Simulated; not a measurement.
# TaC/SiC/TaN: conductance against the thickness of the layer, part 5 of 6

How fast does the current through TaC/SiC/TaN fall with each added layer? The lower electrode is TaC rock salt(111), the upper one TaN rock salt(111); the barrier is SiC wurtzite(0001) (whole bilayers). In the first transport cell, after relaxation, the nearest pair of electrode and barrier is C–C at 2.93 Å, at a slant, too long for a bond, at the lower face and Ta–C at 2.67 Å, along the normal, at the upper one. A gap without bonds adds to the barrier. All share a net of side 3.09 Å, which strains the lower electrode by -2.5 %, the upper one by -1.1 % and the barrier by +0.0 %, against typed lattice constants near PBE's. The first steps treat the bulk electrodes alone.

PBE DFT, plane waves, PAW files (the session's first sound run).

So far, transmission at the Fermi level (a spin, zone mean): step 5 (transmission over a wide range of energy) 0.140; step 6 (conductance, atomic planes in the barrier 4, gap between the electrodes 7.35 Å) 0.315; step 7 (conductance on a fine mesh, 38 atoms) 0.105. Also channels of the lower lead: step 5 1.25; step 7 1.22.

**8. Conductance on a fine mesh, atomic planes in the barrier 12, gap between the electrodes 17.42 Å**

Level of this step: PBE DFT, plane waves, PAW files; ballistic transmission by layer matching between semi-infinite leads.

System of this step: TaC/SiC/TaN. The cell holds 42 atoms: 14 C, 15 Ta, 6 Si and 7 N. Its edges and angles: a = 3.090 Å, b = 3.090 Å, c = 67.676 Å, α = 90.0°, β = 90.0°, γ = 120.0°. Regions: left electrode, 15 atoms (8 C and 7 Ta); barrier, 12 atoms (6 C and 6 Si); right electrode, 15 atoms (8 Ta and 7 N). Vacuum lies along c.

Barrier layers are added or taken out in the middle, and the relaxed faces stay.

The input, input.yaml:

```yaml
crystal:
  lattice:
    - [3.09, 0.0, 0.0]
    - [-1.545, 2.6760184977, 0.0]
    - [0.0, 0.0, 67.6755086628]
  atoms:
    - { symbol: C, position: [0.66666667, 0.33333333, 0.1034347601] }
    - { symbol: Ta, position: [0.0, 0.0, 0.1228594072] }
    - { symbol: C, position: [0.33333333, 0.66666667, 0.1422840544] }
    - { symbol: Ta, position: [0.66666667, 0.33333333, 0.1617087016] }
    - { symbol: C, position: [0.0, 0.0, 0.1811333488] }
    - { symbol: Ta, position: [0.33333333, 0.66666667, 0.200557996] }
    - { symbol: C, position: [0.66666667, 0.33333333, 0.2199826432] }
    - { symbol: Ta, position: [0.0, 0.0, 0.2394072904] }
    - { symbol: C, position: [0.33333333, 0.66666667, 0.2588319376] }
    - { symbol: Ta, position: [0.66666667, 0.33333333, 0.2782565848] }
    - { symbol: C, position: [0.0, 0.0, 0.297681232] }
    - { symbol: Ta, position: [0.33333333, 0.66666667, 0.3171058792] }
    - { symbol: C, position: [0.66666667, 0.33333333, 0.3365305264] }
    - { symbol: Ta, position: [0.0, 0.0, 0.3559551736] }
    - { symbol: C, position: [0.33333333, 0.66666667, 0.3717470479] }
    - { symbol: C, position: [0.66666667, 0.33333333, 0.4060343897] }
    - { symbol: Si, position: [0.0, 0.0, 0.410974792] }
    - { symbol: C, position: [0.0, 0.0, 0.440873705] }
    - { symbol: Si, position: [0.66666667, 0.33333333, 0.4488042736] }
    - { symbol: C, position: [0.66666667, 0.33333333, 0.4779473347] }
    - { symbol: Si, position: [0.0, 0.0, 0.4862703797] }
    - { symbol: C, position: [0.0, 0.0, 0.5153052604] }
    - { symbol: Si, position: [0.66666667, 0.33333333, 0.523235829] }
    - { symbol: C, position: [0.66666667, 0.33333333, 0.5523788901] }
    - { symbol: Si, position: [0.0, 0.0, 0.5607019351] }
    - { symbol: C, position: [0.0, 0.0, 0.5897368159] }
    - { symbol: Si, position: [0.66666667, 0.33333333, 0.598514689] }
    - { symbol: Ta, position: [0.0, 0.0, 0.6291486043] }
    - { symbol: "N", position: [0.33333333, 0.66666667, 0.648152733] }
    - { symbol: Ta, position: [0.66666667, 0.33333333, 0.6672613874] }
    - { symbol: "N", position: [0.0, 0.0, 0.6863700418] }
    - { symbol: Ta, position: [0.33333333, 0.66666667, 0.7054786962] }
    - { symbol: "N", position: [0.66666667, 0.33333333, 0.7245873505] }
    - { symbol: Ta, position: [0.0, 0.0, 0.7436960049] }
    - { symbol: "N", position: [0.33333333, 0.66666667, 0.7628046593] }
    - { symbol: Ta, position: [0.66666667, 0.33333333, 0.7819133137] }
    - { symbol: "N", position: [0.0, 0.0, 0.8010219681] }
    - { symbol: Ta, position: [0.33333333, 0.66666667, 0.8201306224] }
    - { symbol: "N", position: [0.66666667, 0.33333333, 0.8392392768] }
    - { symbol: Ta, position: [0.0, 0.0, 0.8583479312] }
    - { symbol: "N", position: [0.33333333, 0.66666667, 0.8774565856] }
    - { symbol: Ta, position: [0.66666667, 0.33333333, 0.8965652399] }
kpoints:
  mp_grid: { grid: [12, 12, 1] }
scf:
  occupations: { method: fermi_dirac, width: 0.1 }
  max_iter: 150
hamiltonian:
  xc: pbe
output:
  transmission:
    kmesh: [30, 30]
    e_range: [-0.26, 0.27]
    de: 0.0375
    leads: [[6, 8], [34, 36]]
```

On the command line:

```console
$ dft run input.yaml --threads 4 --pin off --max-ram 10240MiB --backend cpu --events-out ev --progress --plain --runs-dir out
```

Numbers of over 12 decimals in the logs are rounded to 6 here.

Output:

```text
[...]
Crystal: 42 atoms, lattice volume = 559.602 Å³
Basis set: ecut = 420 eV, 10895 PW (Γ)
Bands: 197, of which v1, the nominal top of the filled ones, is band 155 counted from 1 (154 counted from 0)
Symmetry: 6 space group operations
[...]
k-points: 19 of 144 (time reversal used)
[...]
channels       : 1.220000e0 a spin
[...]
slowest decay  : 0.1598 /Å at (0.3333, 0.3000)
[...]
filled         : 23.0 meV under the level at which it is neutral
    channels       : 1.773333e0 a spin
[...]
slowest decay  : 0.0337 /Å at (0.3333, 0.3333)
  junction   : crystal 0 to crystal 1, 16.07 to 50.20 Å
    transmission   : 1.140265e-2 a spin
[...]
resistance     : 9.0427e-2 Ω µm² beyond half of each lead's own
[key lines of the parts left out:]
SCF converged after 11 iterations
Free energy (F): -159012.121121 eV
Fermi energy:    13.222796 eV
```

The job ended after 4.3 min (4 threads of Arm Neoverse V1, shared host; peak memory 3.2 GiB).

G = 1.1e13 S/m² (1/G = 0.0912 Ω µm²), 0.11 times the step before of this kind. The largest error estimate is 69 %, from the leads' potential steps. In the worse lead the potential repeats within 75 meV, which the program flags as too much for a lead, so G carries that doubt.

**9. Comparing the runs**

Times are for 4 threads of Arm Neoverse V1, shared host. The series side by side:

| no. | gap between the electrodes (Å) | junction conductance (S/m²) | resistance-area product beyond the leads (Ω um²) | time | memory (GiB) |
| --- | --- | --- | --- | --- | --- |
| 1 | 7.35 | 2.92e14 | 0.002683 | 2.9 min | 2.5 |
| 2 | 12.38 | 9.62e13 | 0.009652 | 3.5 min | 2.8 |
| 3 | 17.42 | 1.10e13 | 0.09043 | 4.3 min | 3.2 |

The runs together. Transmission, zone mean against energy, zero at the Fermi level:

| energy (eV) | 7.35 | 12.38 | 17.42 |
| --- | --- | --- | --- |
| -0.260 | 0.299 | 0.0469 | 0.00497 |
| -0.223 | 0.283 | 0.0544 | 0.00553 |
| -0.185 | 0.288 | 0.0641 | 0.00621 |
| -0.147 | 0.297 | 0.0727 | 0.00745 |
| -0.110 | 0.326 | 0.0793 | 0.00983 |
| -0.072 | 0.326 | 0.0899 | 0.0110 |
| -0.035 | 0.320 | 0.0950 | 0.0108 |
| 0.003 | 0.315 | 0.105 | 0.0114 |
| 0.040 | 0.304 | 0.109 | 0.0126 |
| 0.077 | 0.281 | 0.118 | 0.0148 |
| 0.115 | 0.254 | 0.126 | 0.0129 |
| 0.152 | 0.232 | 0.137 | 0.0126 |
| 0.190 | 0.225 | 0.155 | 0.0145 |
| 0.228 | 0.204 | 0.170 | 0.0135 |
| 0.265 | 0.190 | 0.171 | 0.0131 |

**10. Decay with thickness**

This step: Fit of the logarithm of the conductance against the barrier's thickness, from PBE DFT, plane waves, PAW files.

No new run: the logarithm is fitted against the thickness.

This step gave:

```yaml
decay_constant_of_the_conductance: 0.33 Å⁻¹
r_m_s_misfit_of_ln_g: 0.25
```

From the end points alone, β = ln(2.92e+14 / 1.1e+13) / 10.07 Å = 3.28 / 10.07 Å = 0.33 Å⁻¹. One end point carries an error estimate of 69 %; a factor of 1.7 on it would move β by 0.05 Å⁻¹.

**11. The same cell, other settings, 38 atoms**

This step: PBE DFT, plane waves, PAW files; ballistic transmission by layer matching between semi-infinite leads; changed: scf.mixing = {"algorithm": "anderson", "beta": 0.001, "ndim": 1}.

System of this step: TaC/SiC/TaN. The cell holds 38 atoms: 12 C, 15 Ta, 4 Si and 7 N. Its edges and angles: a = 3.090 Å, b = 3.090 Å, c = 62.638 Å, α = 90.0°, β = 90.0°, γ = 120.0°. Regions: left electrode, 15 atoms (8 C and 7 Ta); barrier, 8 atoms (4 C and 4 Si); right electrode, 15 atoms (8 Ta and 7 N). Vacuum lies along c.

This run repeats an earlier one, its twin (the spectrum run, 8 atomic planes between the electrodes), with three settings changed (scf.mixing.algorithm, scf.mixing.beta, scf.mixing.ndim; files written aside). The setting was drawn as a possible misstep, on purpose. Where the input is shown as a difference, that is against the step before, not the twin.

The input, input.yaml:

```yaml
crystal:
  lattice:
    - [3.09, 0.0, 0.0]
    - [-1.545, 2.6760184977, 0.0]
    - [0.0, 0.0, 62.6383152884]
  atoms:
    - { symbol: C, position: [0.66666667, 0.33333333, 0.1117526863] }
    - { symbol: Ta, position: [0.0, 0.0, 0.1327394078] }
    - { symbol: C, position: [0.33333333, 0.66666667, 0.1537261294] }
    - { symbol: Ta, position: [0.66666667, 0.33333333, 0.1747128509] }
    - { symbol: C, position: [0.0, 0.0, 0.1956995724] }
    - { symbol: Ta, position: [0.33333333, 0.66666667, 0.2166862939] }
    - { symbol: C, position: [0.66666667, 0.33333333, 0.2376730155] }
    - { symbol: Ta, position: [0.0, 0.0, 0.258659737] }
    - { symbol: C, position: [0.33333333, 0.66666667, 0.2796464585] }
    - { symbol: Ta, position: [0.66666667, 0.33333333, 0.30063318] }
    - { symbol: C, position: [0.0, 0.0, 0.3216199016] }
    - { symbol: Ta, position: [0.33333333, 0.66666667, 0.3426066231] }
    - { symbol: C, position: [0.66666667, 0.33333333, 0.3635933446] }
    - { symbol: Ta, position: [0.0, 0.0, 0.3845800661] }
    - { symbol: C, position: [0.33333333, 0.66666667, 0.4016418776] }
    - { symbol: C, position: [0.66666667, 0.33333333, 0.4386865089] }
    - { symbol: Si, position: [0.0, 0.0, 0.4440242041] }
    - { symbol: C, position: [0.0, 0.0, 0.4763275019] }
    - { symbol: Si, position: [0.66666667, 0.33333333, 0.484895824] }
    - { symbol: C, position: [0.66666667, 0.33333333, 0.5163824864] }
    - { symbol: Si, position: [0.0, 0.0, 0.5253748467] }
    - { symbol: C, position: [0.0, 0.0, 0.5567446292] }
    - { symbol: Si, position: [0.66666667, 0.33333333, 0.5662283936] }
    - { symbol: Ta, position: [0.0, 0.0, 0.5993258004] }
    - { symbol: "N", position: [0.33333333, 0.66666667, 0.6198581866] }
    - { symbol: Ta, position: [0.66666667, 0.33333333, 0.640503504] }
    - { symbol: "N", position: [0.0, 0.0, 0.6611488215] }
    - { symbol: Ta, position: [0.33333333, 0.66666667, 0.681794139] }
    - { symbol: "N", position: [0.66666667, 0.33333333, 0.7024394564] }
    - { symbol: Ta, position: [0.0, 0.0, 0.7230847739] }
    - { symbol: "N", position: [0.33333333, 0.66666667, 0.7437300914] }
    - { symbol: Ta, position: [0.66666667, 0.33333333, 0.7643754089] }
    - { symbol: "N", position: [0.0, 0.0, 0.7850207263] }
    - { symbol: Ta, position: [0.33333333, 0.66666667, 0.8056660438] }
    - { symbol: "N", position: [0.66666667, 0.33333333, 0.8263113613] }
    - { symbol: Ta, position: [0.0, 0.0, 0.8469566787] }
    - { symbol: "N", position: [0.33333333, 0.66666667, 0.8676019962] }
    - { symbol: Ta, position: [0.66666667, 0.33333333, 0.8882473137] }
kpoints:
  mp_grid: { grid: [12, 12, 1] }
scf:
  occupations: { method: fermi_dirac, width: 0.1 }
  max_iter: 150
  mixing: { algorithm: anderson, beta: 0.001, ndim: 1 }
hamiltonian:
  xc: pbe
output:
  transmission:
    kmesh: [12, 12]
    e_range: [-2, 3]
    de: 0.1
    leads: [[6, 8], [30, 32]]
  dos: { projected: true, e_range: [-6, 5], de: 0.05 }
  write_potential: true
  write_density: true
  volumetric_format: npy
```

Output:

```text
Engine: dft, aarch64-unknown-linux-gnu
Pseudopotentials: kind: paw
Pseudopotential: C, paw, valence charge 4, recommended cutoff 420 eV (normal), C.paw
Pseudopotential: Ta, paw, valence charge 13, recommended cutoff 420 eV (normal), Ta.paw
Pseudopotential: Si, paw, valence charge 4, recommended cutoff 420 eV (normal), Si.paw
Pseudopotential: N, paw, valence charge 5, recommended cutoff 420 eV (normal), N.paw
Functional definition: PBE
  parameter kappa = 0.804
  parameter beta = 0.066725
  exchange = pbe_x(kappa = kappa, mu = beta*pi^2/3)
  correlation = pbe_c(beta = beta)
Crystal: 38 atoms, lattice volume = 517.950 Å³
Basis set: ecut = 420 eV, 10073 PW (Γ)
Bands: 185, of which v1, the nominal top of the filled ones, is band 147 counted from 1 (146 counted from 0)
Symmetry: 6 space group operations
Space group: P3m1 (ITA 156), of the structure as read, at distance tolerance 8.0e-5 Å
k-points: 19 of 144 (time reversal used)
Non-local potential: C, projectors of the file, l = 0: 2, l = 1: 2, l = 2: 1
Non-local potential: Ta, projectors of the file, l = 0: 3, l = 1: 2, l = 2: 2, l = 3: 1
Non-local potential: Si, projectors of the file, l = 0: 2, l = 1: 2, l = 2: 2
Non-local potential: N, projectors of the file, l = 0: 2, l = 1: 2, l = 2: 1
PAW form: soft (Blöchl's): semilocal exchange-correlation on the pseudo side does not see the compensation charge
PAW one-centre angular grid: C, 110 points (default); XC on 64 Gauss nodes
PAW one-centre angular grid: Ta, 590 points (default); XC on 64 Gauss nodes
PAW one-centre angular grid: Si, 110 points (default); XC on 64 Gauss nodes
PAW one-centre angular grid: N, 110 points (default); XC on 64 Gauss nodes
Initial density: superposition of atomic densities (neutral atoms: chi_scale 0, normalization atom), corrected by the library's trained network
Initial wavefunctions: pseudopotential atomic-orbital guess
Functional: x = pbe(κ = 0.804, μ = 0.219515), c = pbe(β = 0.066725)
SCF iter   1: F=—  HF=-157238.777827 eV  |F-HF|=—  |Δ(HF+E_count)|=         —  Δρ=1.72e-2  dr2=8.49e1  ethr=1.77e-3  ⟨swp⟩=7.8  Hψ=17351  notcnv=0  defer=9
preconditioner: auto → LDOS  [metal: Δε(μ)=0.021 eV  Ē_g=8.909 eV  σ=0.100 eV  W_gap=0.05  n_scr=150 (ndim 1)  ℏωp=21.5 eV  f_vac=0.176  D(μ)=13.39/eV (n_scr^D=42)  β=0.001 kept]
SCF iter   2: F=—  HF=-157238.773776 eV  |F-HF|=—  |Δ(HF+E_count)|=   4.05e-3  Δρ=1.72e-2  dr2=8.59e1  ethr=1.77e-3  ⟨swp⟩=1.0  Hψ=4047  notcnv=0  defer=9
SCF iter   3: F=—  HF=-157238.772626 eV  |F-HF|=—  |Δ(HF+E_count)|=   1.15e-3  Δρ=1.72e-2  dr2=8.58e1  ethr=1.77e-3  ⟨swp⟩=1.0  Hψ=3390  notcnv=0  defer=9
SCF iter   4: F=—  HF=-157238.771770 eV  |F-HF|=—  |Δ(HF+E_count)|=   8.55e-4  Δρ=1.72e-2  dr2=8.56e1  ethr=1.77e-3  ⟨swp⟩=1.0  Hψ=3390  notcnv=0  defer=9
SCF iter   5: F=—  HF=-157238.769400 eV  |F-HF|=—  |Δ(HF+E_count)|=   2.37e-3  Δρ=1.72e-2  dr2=8.54e1  ethr=1.77e-3  ⟨swp⟩=1.1  Hψ=3469  notcnv=0  defer=9
SCF iter   6: F=—  HF=-157238.768231 eV  |F-HF|=—  |Δ(HF+E_count)|=   1.17e-3  Δρ=1.72e-2  dr2=8.52e1  ethr=1.77e-3  ⟨swp⟩=1.1  Hψ=3466  notcnv=0  defer=9
SCF iter   7: F=—  HF=-157238.768862 eV  |F-HF|=—  |Δ(HF+E_count)|=   6.31e-4  Δρ=1.71e-2  dr2=8.51e1  ethr=1.77e-3  ⟨swp⟩=1.1  Hψ=3392  notcnv=0  defer=9
SCF iter   8: F=—  HF=-157238.770625 eV  |F-HF|=—  |Δ(HF+E_count)|=   1.76e-3  Δρ=1.71e-2  dr2=8.49e1  ethr=1.77e-3  ⟨swp⟩=1.2  Hψ=3395  notcnv=0  defer=9
SCF iter   9: F=—  HF=-157238.770165 eV  |F-HF|=—  |Δ(HF+E_count)|=   4.60e-4  Δρ=1.71e-2  dr2=8.47e1  ethr=1.77e-3  ⟨swp⟩=1.6  Hψ=3722  notcnv=0  defer=9
[...]
SCF iter  28: F=—  HF=-157238.719133 eV  |F-HF|=—  |Δ(HF+E_count)|=   1.90e-3  Δρ=1.67e-2  dr2=8.15e1  ethr=1.77e-3  ⟨swp⟩=1.1  Hψ=3450  notcnv=0  defer=9
SCF iter  29: F=—  HF=-157238.717425 eV  |F-HF|=—  |Δ(HF+E_count)|=   1.71e-3  Δρ=1.67e-2  dr2=8.13e1  ethr=1.77e-3  ⟨swp⟩=1.1  Hψ=3391  notcnv=0  defer=9
SCF iter  30: F=—  HF=-157238.715348 eV  |F-HF|=—  |Δ(HF+E_count)|=   2.08e-3  Δρ=1.67e-2  dr2=8.11e1  ethr=1.77e-3  ⟨swp⟩=1.1  Hψ=3429  notcnv=0  defer=9
SCF iter  31: F=—  HF=-157238.713507 eV  |F-HF|=—  |Δ(HF+E_count)|=   1.84e-3  Δρ=1.67e-2  dr2=8.09e1  ethr=1.77e-3  ⟨swp⟩=1.1  Hψ=3437  notcnv=0  defer=9
SCF iter  32: F=—  HF=-157238.712005 eV  |F-HF|=—  |Δ(HF+E_count)|=   1.50e-3  Δρ=1.67e-2  dr2=8.08e1  ethr=3.40e-7  ⟨swp⟩=11.8  Hψ=11726  notcnv=0
Mixer restart at iter 32: flushing history
iteration 32: the SCF's residuals had fallen too slowly under its mixing. It goes on by minimising its free energy, and can end on another state than longer mixing would; under `scf.algorithm: density_mixing` no SCF does so, but by `scf.convergence.dm_fallback`
SCF iter  33: F=—  HF=-157239.742528 eV  |F-HF|=—  |Δ(HF+E_count)|=    1.03e0  Δρ=2.20e-2  dr2=3.72e2  ethr=3.40e-7  ⟨swp⟩=21.2  Hψ=46688  notcnv=0
```

Run time: 10 min. Hardware: 4 threads; peak memory 5.2 GiB.

Residual by cycle:

cycle, log10 residual and a bar from the least value:
```
        1        1.9 #
        4        1.9 #
        7        1.9 #
       10        1.9 #
       13        1.9 #
       16        1.9 #
       18        1.9 
       21        1.9 
       24        1.9 
       27        1.9 
       30        1.9 
       33        2.6 ##############################
```

The run was cut off at its time limit.

After 33 cycles the residual stands at 372.

The fault put into the input: mixing far too weak (scf.mixing).

(Part 5 of 6 ends here.)

[Logs are printed without paths, hosts, clocks, repeated set-up lines and the standing remarks that a program may print on its own settings, such as how far it seeks lower states.]

[Hosts, paths, dates, database ids (printed as entryN), source tags and the programs' standing remarks are cut or masked in the printed files.]
